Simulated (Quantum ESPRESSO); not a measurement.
## Fixed-spin-moment curve of MnPt

How stiff is the total moment of MnPt, and does E(M) have further minima?

Program: Quantum ESPRESSO 7.5. Level of theory: PBE; plane waves with GBRV 1.5 PBE potentials, no spin-orbit coupling. Results are calculated unless marked as measured.

## Step 1: Set-up

The structure is tetragonal, space group P4/mmm (No. 123). Conventional cell: a = 2.828 Å, b = 2.828 Å, c = 3.670 Å, α = 90.00°, β = 90.00°, γ = 90.00°. Nearest to Mn lie 8 Pt at 2.71 Å and 4 Mn at 2.83 Å. Nearest to Pt lie 8 Mn at 2.71 Å and 4 Pt at 2.83 Å. Farther neighbours are not listed.

The lattice constants were typed from memory of published values and not checked against a source.

## Step 2: No moment imposed

Input file pw.in:

```
&CONTROL
  calculation = 'scf'
  prefix = 'pwscf'
  outdir = './tmp'
  pseudo_dir = './pseudo'
  disk_io = 'nowf'
/
&SYSTEM
  ibrav = 0
  celldm(1) = 8
  nat = 4
  ntyp = 2
  ecutwfc = 40
  ecutrho = 280
  nbnd = 44
  occupations = 'smearing'
  smearing = 'fd'
  degauss = 0.00367493
  nspin = 2
  starting_magnetization(1) = 0.2333
  starting_magnetization(2) = 0
/
&ELECTRONS
  conv_thr = 8d-09
  electron_maxstep = 150
  mixing_beta = 0.3
/
ATOMIC_SPECIES
Mn     54.9380 mn_pbe_v1.5.uspp.F.UPF
Pt    195.0840 pt_pbe_v1.4.uspp.F.UPF
CELL_PARAMETERS alat
   0.9448630623129    0.0000000000000    0.0000000000000
   0.0000000000000    0.9448630623129    0.0000000000000
   0.0000000000000    0.0000000000000    0.8669118596721
ATOMIC_POSITIONS crystal
Mn      0.0000000000    0.0000000000    0.0000000000
Mn      0.5000000000    0.5000000000    0.0000000000
Pt      0.5000000000    0.0000000000    0.5000000000
Pt      0.0000000000    0.5000000000    0.5000000000
K_POINTS automatic
8 8 8 0 0 0
```

Run with:

```sh
> OMP_NUM_THREADS=1 mpirun -n 4 pw.x -nk 4 -in pw.in > pw.out
```

The log of the run:

```text
Program PWSCF v.7.5 starts

     Found identity + ( -0.5000 -0.5000  0.0000) symmetry
     This is a supercell, fractional translations are disabled
     Message from routine setup:
     using ibrav=0 with symmetry is DISCOURAGED, use correct ibrav instead

     K-points division:     npool     =       4
     Subspace diagonalization in iterative solution of the eigenvalue problem:

     G-vector sticks info
     --------------------
     sticks:   dense  smooth     PW     G-vecs:    dense   smooth      PW
     Sum        1281     725    225                31437    13511    2391

     Using Slab Decomposition

     bravais-lattice index     =            0
     lattice parameter (alat)  =       8.0000  a.u.
     unit-cell volume          =     396.2622 (a.u.)^3
     number of atoms/cell      =            4
     number of atomic types    =            2
     number of electrons       =        62.00
     number of Kohn-Sham states=           44
     kinetic-energy cutoff     =      40.0000  Ry
     charge density cutoff     =     280.0000  Ry
     scf convergence threshold =      8.0E-09
     mixing beta               =       0.3000
     number of iterations used =            8  plain     mixing
     Exchange-correlation=  SLA  PW   PBX  PBC
                           (   1   4   3   4   0   0   0)

     celldm(1)=   8.000000  celldm(2)=   0.000000  celldm(3)=   0.000000
     celldm(4)=   0.000000  celldm(5)=   0.000000  celldm(6)=   0.000000

     crystal axes: (cart. coord. in units of alat)
               a(1) = (   0.944863   0.000000   0.000000 )
               a(2) = (   0.000000   0.944863   0.000000 )
               a(3) = (   0.000000   0.000000   0.866912 )

     reciprocal axes: (cart. coord. in units 2 pi/alat)
               b(1) = (  1.058354  0.000000  0.000000 )
               b(2) = (  0.000000  1.058354  0.000000 )
               b(3) = (  0.000000  0.000000  1.153520 )

     PseudoPot. # 1 for Mn read from file:
     mn_pbe_v1.5.uspp.F.UPF
     Pseudo is Ultrasoft + core correction, Zval = 15.0
     Generated by new atomic code, or converted to UPF format
     Using radial grid of  859 points,  6 beta functions with:
                l(1) =   0
                l(2) =   0
                l(3) =   1
                l(4) =   1
                l(5) =   2
                l(6) =   2
     Q(r) pseudized with  8 coefficients,  rinner =    0.950   0.950   0.950
                                                       0.950   0.950

     PseudoPot. # 2 for Pt read from file:
     pt_pbe_v1.4.uspp.F.UPF
     Pseudo is Ultrasoft + core correction, Zval = 16.0
     Generated by new atomic code, or converted to UPF format
     Using radial grid of  985 points,  6 beta functions with:
                l(1) =   0
                l(2) =   0
                l(3) =   1
                l(4) =   1
                l(5) =   2
                l(6) =   2
     Q(r) pseudized with  8 coefficients,  rinner =    1.300   1.300   1.300
                                                       1.300   1.300

     atomic species   valence    mass     pseudopotential
     Mn               15.00    54.93800     Mn( 1.00)
     Pt               16.00   195.08400     Pt( 1.00)

     Starting magnetic structure
     atomic species   magnetization
     Mn              0.233
     Pt              0.000

     16 Sym. Ops., with inversion, found

   Cartesian axes

     site n.     atom                  positions (alat units)
         1        Mn     tau(   1) = (   0.0000000   0.0000000   0.0000000  )
         2        Mn     tau(   2) = (   0.4724315   0.4724315   0.0000000  )
         3        Pt     tau(   3) = (   0.4724315   0.0000000   0.4334559  )
         4        Pt     tau(   4) = (   0.0000000   0.4724315   0.4334559  )

     number of k points=    75  Fermi-Dirac smearing, width (Ry)=  0.0037
                       cart. coord. in units 2pi/alat
        k(    1) = (   0.0000000   0.0000000   0.0000000), wk =   0.0019531
        k(    2) = (   0.0000000   0.0000000   0.1441900), wk =   0.0039062
        k(    3) = (   0.0000000   0.0000000   0.2883800), wk =   0.0039062
        k(    4) = (   0.0000000   0.0000000   0.4325699), wk =   0.0039062
        k(    5) = (   0.0000000   0.0000000  -0.5767599), wk =   0.0019531
        [... 70 further k-points ...]

     Dense  grid:    31437 G-vectors     FFT dimensions: (  45,  45,  40)

     Smooth grid:    13511 G-vectors     FFT dimensions: (  32,  32,  27)

     Check: negative core charge=   -0.000034
     Generating pointlists ...
     new r_m :   0.2645 (alat units)  2.1158 (a.u.) for type    1
     new r_m :   0.2645 (alat units)  2.1158 (a.u.) for type    2

     Initial potential from superposition of free atoms

     starting charge      59.9998, renormalised to      62.0000

     negative rho (up, down):  1.900E-01 1.903E-01
     Starting wfcs are   50 randomized atomic wfcs

     Self-consistent Calculation

     iteration #  1     ecut=    40.00 Ry     beta= 0.30
     Davidson diagonalization with overlap
     ethr =  1.00E-02,  avg # of iterations =  2.8

     negative rho (up, down):  1.800E-01 1.800E-01

     total energy              =    -843.21837026 Ry
     estimated scf accuracy    <       4.63434268 Ry

     total magnetization       =     4.91 Bohr mag/cell
     absolute magnetization    =     5.34 Bohr mag/cell

     iteration #  2     ecut=    40.00 Ry     beta= 0.30
     Davidson diagonalization with overlap
     ethr =  7.47E-03,  avg # of iterations =  2.0

     negative rho (up, down):  1.800E-01 1.792E-01

     total energy              =    -843.40678971 Ry
     estimated scf accuracy    <       2.02412352 Ry

     total magnetization       =     6.58 Bohr mag/cell
     absolute magnetization    =     6.63 Bohr mag/cell

     iteration #  3     ecut=    40.00 Ry     beta= 0.30
     Davidson diagonalization with overlap
     ethr =  3.26E-03,  avg # of iterations =  1.9

     negative rho (up, down):  1.779E-01 1.763E-01

     total energy              =    -843.65657358 Ry
     estimated scf accuracy    <       2.06762674 Ry

     total magnetization       =     5.83 Bohr mag/cell
     absolute magnetization    =     6.02 Bohr mag/cell

     [... further iterations left out ...]

     iteration # 11     ecut=    40.00 Ry     beta= 0.30
     Davidson diagonalization with overlap
     ethr =  1.29E-07,  avg # of iterations =  1.1

     negative rho (up, down):  1.790E-01 1.713E-01

     total energy              =    -843.90305469 Ry
     estimated scf accuracy    <       0.00000948 Ry

     total magnetization       =     8.38 Bohr mag/cell
     absolute magnetization    =     8.59 Bohr mag/cell

     iteration # 12     ecut=    40.00 Ry     beta= 0.30
     Davidson diagonalization with overlap
     ethr =  1.53E-08,  avg # of iterations =  2.0

     negative rho (up, down):  1.790E-01 1.713E-01

     total energy              =    -843.90305642 Ry
     estimated scf accuracy    <       0.00000077 Ry

     total magnetization       =     8.39 Bohr mag/cell
     absolute magnetization    =     8.60 Bohr mag/cell

     iteration # 13     ecut=    40.00 Ry     beta= 0.30
     Davidson diagonalization with overlap
     ethr =  1.24E-09,  avg # of iterations =  2.6

     negative rho (up, down):  1.790E-01 1.713E-01

     total energy              =    -843.90305671 Ry
     estimated scf accuracy    <       0.00000004 Ry

     total magnetization       =     8.39 Bohr mag/cell
     absolute magnetization    =     8.60 Bohr mag/cell

     iteration # 14     ecut=    40.00 Ry     beta= 0.30
     Davidson diagonalization with overlap
     ethr =  6.46E-11,  avg # of iterations =  3.4

     negative rho (up, down):  1.790E-01 1.713E-01

     Magnetic moment per site  (integrated on atomic sphere of radius R)
     atom   1 (R=0.264)  charge= 13.6112  magn=  3.7492
     atom   2 (R=0.264)  charge= 13.6116  magn=  3.7492
     atom   3 (R=0.264)  charge= 13.9034  magn=  0.3680
     atom   4 (R=0.264)  charge= 13.9034  magn=  0.3680

     End of self-consistent calculation

     Number of k-points >= 100: set verbosity='high' to print the bands.

     the Fermi energy is    18.8956 ev

!    total energy              =    -843.90305677 Ry
     estimated scf accuracy    <          4.0E-09 Ry
     smearing contrib. (-TS)   =      -0.00130657 Ry
     internal energy E=F+TS    =    -843.90175020 Ry

     The total energy is F=E-TS. E is the sum of the following terms:
     one-electron contribution =    -238.63813917 Ry
     hartree contribution      =     162.16818393 Ry
     xc contribution           =    -167.27518675 Ry
     ewald contribution        =    -600.15660822 Ry

     total magnetization       =     8.39 Bohr mag/cell
     absolute magnetization    =     8.60 Bohr mag/cell

     convergence has been achieved in  14 iterations

=------------------------------------------------------------------------------=
   JOB DONE.
=------------------------------------------------------------------------------=
```

Wall time 43 s (4 MPI ranks of Arm Neoverse V2, shared host); peak memory 0.52 GiB; 2.9 min of CPU time.

Spin moment in the atom's sphere by atom:

| atom | spin moment in the atom's sphere (μB) |
| --- | --- |
| Mn1 | 3.75 |
| Mn2 | 3.75 |
| Pt3 | 0.37 |
| Pt4 | 0.37 |

Numbers from this step:

```yaml
smearing_term_ts: 0.01778 eV
magnetization: 8.388 μB
absolute_magnetization: 8.598 μB
final_state: ferromagnetic
```

## Step 3: Moment fixed at 0 μB

The two spin channels are filled to separate Fermi energies, so that the total moment meets the target. Half of the up one less the down one is the slope dE/dM.

pw.in: that of step 2 with these lines changed.

```diff
@@ -14,3 +14,3 @@
   ecutrho = 280
-  nbnd = 44
+  nbnd = 46
   occupations = 'smearing'
@@ -19,4 +19,5 @@
   nspin = 2
-  starting_magnetization(1) = 0.2333
+  starting_magnetization(1) = 0.0117
   starting_magnetization(2) = 0
+  tot_magnetization = 0
 /
```

The log of the run:

```text
     [... lines left out ...]
Program PWSCF v.7.5 starts
     [... lines left out ...]
     number of atoms/cell      =            4
     [... lines left out ...]
     number of electrons       =        62.00 (up:  31.00, down:  31.00)
     number of Kohn-Sham states=           46
     kinetic-energy cutoff     =      40.0000  Ry
     charge density cutoff     =     280.0000  Ry
     scf convergence threshold =      8.0E-09
     [... lines left out ...]
     16 Sym. Ops., with inversion, found
     [... lines left out ...]
     number of k points=    75  Fermi-Dirac smearing, width (Ry)=  0.0037
     [... lines left out ...]
     iteration # 27     ecut=    40.00 Ry     beta= 0.30
     [... lines left out ...]
     Magnetic moment per site  (integrated on atomic sphere of radius R)
     atom   1 (R=0.264)  charge= 13.6554  magn=  0.0002
     atom   2 (R=0.264)  charge= 13.6559  magn=  0.0001
     atom   3 (R=0.264)  charge= 13.8186  magn= -0.0001
     atom   4 (R=0.264)  charge= 13.8186  magn= -0.0001
     [... lines left out ...]
     the spin up/dw Fermi energies are    18.7180   18.7181 ev
!    total energy              =    -843.76064750 Ry
     estimated scf accuracy    <          6.0E-09 Ry
     smearing contrib. (-TS)   =      -0.00657228 Ry
     [... lines left out ...]
     total magnetization       =    -0.00 Bohr mag/cell
     absolute magnetization    =     0.00 Bohr mag/cell
     convergence has been achieved in  27 iterations
```

Wall time 80 s (4 MPI ranks); peak memory 0.53 GiB; 5.3 min of CPU time.

Numbers from this step:

```yaml
magnetization: 0 μB
absolute_magnetization: 0 μB
half_the_difference_of_the_two_fermi_energies: -0.1 meV
largest_moment: 0 μB
```

## Step 4: Moment fixed at 1.258 μB

pw.in: that of step 3 with these lines changed.

```diff
@@ -14,3 +14,3 @@
   ecutrho = 280
-  nbnd = 46
+  nbnd = 47
   occupations = 'smearing'
@@ -19,5 +19,5 @@
   nspin = 2
-  starting_magnetization(1) = 0.0117
+  starting_magnetization(1) = 0.0419
   starting_magnetization(2) = 0
-  tot_magnetization = 0
+  tot_magnetization = 1.258
 /
```

The log of the run:

```text
     [... lines left out ...]
Program PWSCF v.7.5 starts
     [... lines left out ...]
     number of atoms/cell      =            4
     [... lines left out ...]
     number of electrons       =        62.00 (up:  31.63, down:  30.37)
     number of Kohn-Sham states=           47
     kinetic-energy cutoff     =      40.0000  Ry
     charge density cutoff     =     280.0000  Ry
     scf convergence threshold =      8.0E-09
     [... lines left out ...]
     16 Sym. Ops., with inversion, found
     [... lines left out ...]
     number of k points=    75  Fermi-Dirac smearing, width (Ry)=  0.0037
     [... lines left out ...]
     iteration # 23     ecut=    40.00 Ry     beta= 0.30
     [... lines left out ...]
     Magnetic moment per site  (integrated on atomic sphere of radius R)
     atom   1 (R=0.264)  charge= 13.6514  magn=  0.8023
     atom   2 (R=0.264)  charge= 13.6517  magn=  0.8028
     atom   3 (R=0.264)  charge= 13.8234  magn= -0.1632
     atom   4 (R=0.264)  charge= 13.8234  magn= -0.1632
     [... lines left out ...]
     the spin up/dw Fermi energies are    18.5721   19.0052 ev
!    total energy              =    -843.77387928 Ry
     estimated scf accuracy    <          5.2E-09 Ry
     smearing contrib. (-TS)   =      -0.00489145 Ry
     [... lines left out ...]
     total magnetization       =     1.26 Bohr mag/cell
     absolute magnetization    =     2.09 Bohr mag/cell
     convergence has been achieved in  23 iterations
```

Run time: 75 s. Hardware: 4 MPI ranks; peak memory 0.53 GiB.

Spin moment in the atom's sphere by atom:

| atom | spin moment in the atom's sphere (μB) |
| --- | --- |
| Mn1 | 0.802 |
| Mn2 | 0.803 |
| Pt3 | -0.163 |
| Pt4 | -0.163 |

Read from the output:

- magnetization: 1.258 μB
- absolute magnetization: 2.087 μB
- half the difference of the two Fermi energies: -216.6 meV

## Step 5: Moment fixed at 2.516 μB

pw.in: that of step 4 with these lines changed.

```diff
@@ -14,3 +14,3 @@
   ecutrho = 280
-  nbnd = 47
+  nbnd = 48
   occupations = 'smearing'
@@ -19,5 +19,5 @@
   nspin = 2
-  starting_magnetization(1) = 0.0419
+  starting_magnetization(1) = 0.0839
   starting_magnetization(2) = 0
-  tot_magnetization = 1.258
+  tot_magnetization = 2.516
 /
```

The log of the run:

```text
     [... lines left out ...]
Program PWSCF v.7.5 starts
     [... lines left out ...]
     number of atoms/cell      =            4
     [... lines left out ...]
     number of electrons       =        62.00 (up:  32.26, down:  29.74)
     number of Kohn-Sham states=           48
     kinetic-energy cutoff     =      40.0000  Ry
     charge density cutoff     =     280.0000  Ry
     scf convergence threshold =      8.0E-09
     [... lines left out ...]
     16 Sym. Ops., with inversion, found
     [... lines left out ...]
     number of k points=    75  Fermi-Dirac smearing, width (Ry)=  0.0037
     [... lines left out ...]
     iteration # 19     ecut=    40.00 Ry     beta= 0.30
     [... lines left out ...]
     Magnetic moment per site  (integrated on atomic sphere of radius R)
     atom   1 (R=0.264)  charge= 13.6471  magn=  1.4035
     atom   2 (R=0.264)  charge= 13.6475  magn=  1.4040
     atom   3 (R=0.264)  charge= 13.8295  magn= -0.1251
     atom   4 (R=0.264)  charge= 13.8295  magn= -0.1251
     [... lines left out ...]
     the spin up/dw Fermi energies are    18.5484   19.0598 ev
!    total energy              =    -843.79644899 Ry
     estimated scf accuracy    <          6.1E-09 Ry
     smearing contrib. (-TS)   =      -0.00375045 Ry
     [... lines left out ...]
     total magnetization       =     2.52 Bohr mag/cell
     absolute magnetization    =     3.24 Bohr mag/cell
     convergence has been achieved in  19 iterations
```

It took 60 s on 4 MPI ranks; peak memory 0.55 GiB.

This step gave:

| Quantity | Value |
| --- | --- |
| magnetization | 2.516 μB |
| absolute magnetization | 3.245 μB |
| half the difference of the two Fermi energies | -255.7 meV |
| largest moment | 1.404 μB |

## Step 6: E(M)

The runs not shown differ in the target, the start and the number of states alone. The point at 8.39 μB is the free run, entered with slope zero.

Energy over the lowest against total spin moment:

| total spin moment (μB a cell) | energy over the lowest (meV a cell) |
| --- | --- |
| 0.00 | 1938 |
| 1.26 | 1758 |
| 2.52 | 1450 |
| 3.77 | 1140 |
| 5.03 | 823 |
| 6.29 | 447 |
| 7.55 | 103 |
| 8.39 | 0 |
| 8.81 | 39.9 |
| 10.07 | 723 |
| 11.32 | 2319 |

Table of dE/dM by total spin moment:

| total spin moment (μB a cell) | dE/dM (meV/μB) |
| --- | --- |
| 0.00 | -0.0835 |
| 1.26 | -217 |
| 2.52 | -256 |
| 3.77 | -243 |
| 5.03 | -267 |
| 6.29 | -304 |
| 7.55 | -216 |
| 8.39 | 0 |
| 8.81 | 191 |
| 10.07 | 922 |
| 11.32 | 1667 |

The largest site moment by total spin moment:

| total spin moment (μB a cell) | largest site moment (μB) |
| --- | --- |
| 0.00 | 1.7e-4 |
| 1.26 | 0.803 |
| 2.52 | 1.40 |
| 3.77 | 1.93 |
| 5.03 | 2.49 |
| 6.29 | 3.04 |
| 7.55 | 3.49 |
| 8.39 | 3.75 |
| 8.81 | 3.86 |
| 10.07 | 4.13 |
| 11.32 | 4.31 |

## Step 7: Outcome

| Item | Value |
| --- | --- |
| moment of the free run | 8.39 μB a cell |
| energy at zero total moment | 1938 meV a cell over the lowest |
| ΔE/ΔM² from the lowest point to 8.81 and to 7.55 μB | 227 and 146 meV/μB² |

At zero total moment the site moments vanish, so the 1938 meV a cell is the energy of forming them. The points show one minimum alone. All runs start parallel; opposed orders may lie lower.

[Logs and program files are shortened in this print: banners, set-up blocks, solver, clock and traceback lines can be left out without a mark of their own.]

[Logs are printed without paths, hosts, clocks, repeated set-up lines and the standing remarks that a program may print on its own settings, such as how far it seeks lower states.]

[Hosts, paths, dates, database ids (printed as entryN), source tags and the programs' standing remarks are cut or masked in the printed files.]

[Where a cell is said to come from a database of computed structures, the database is the Materials Project.]
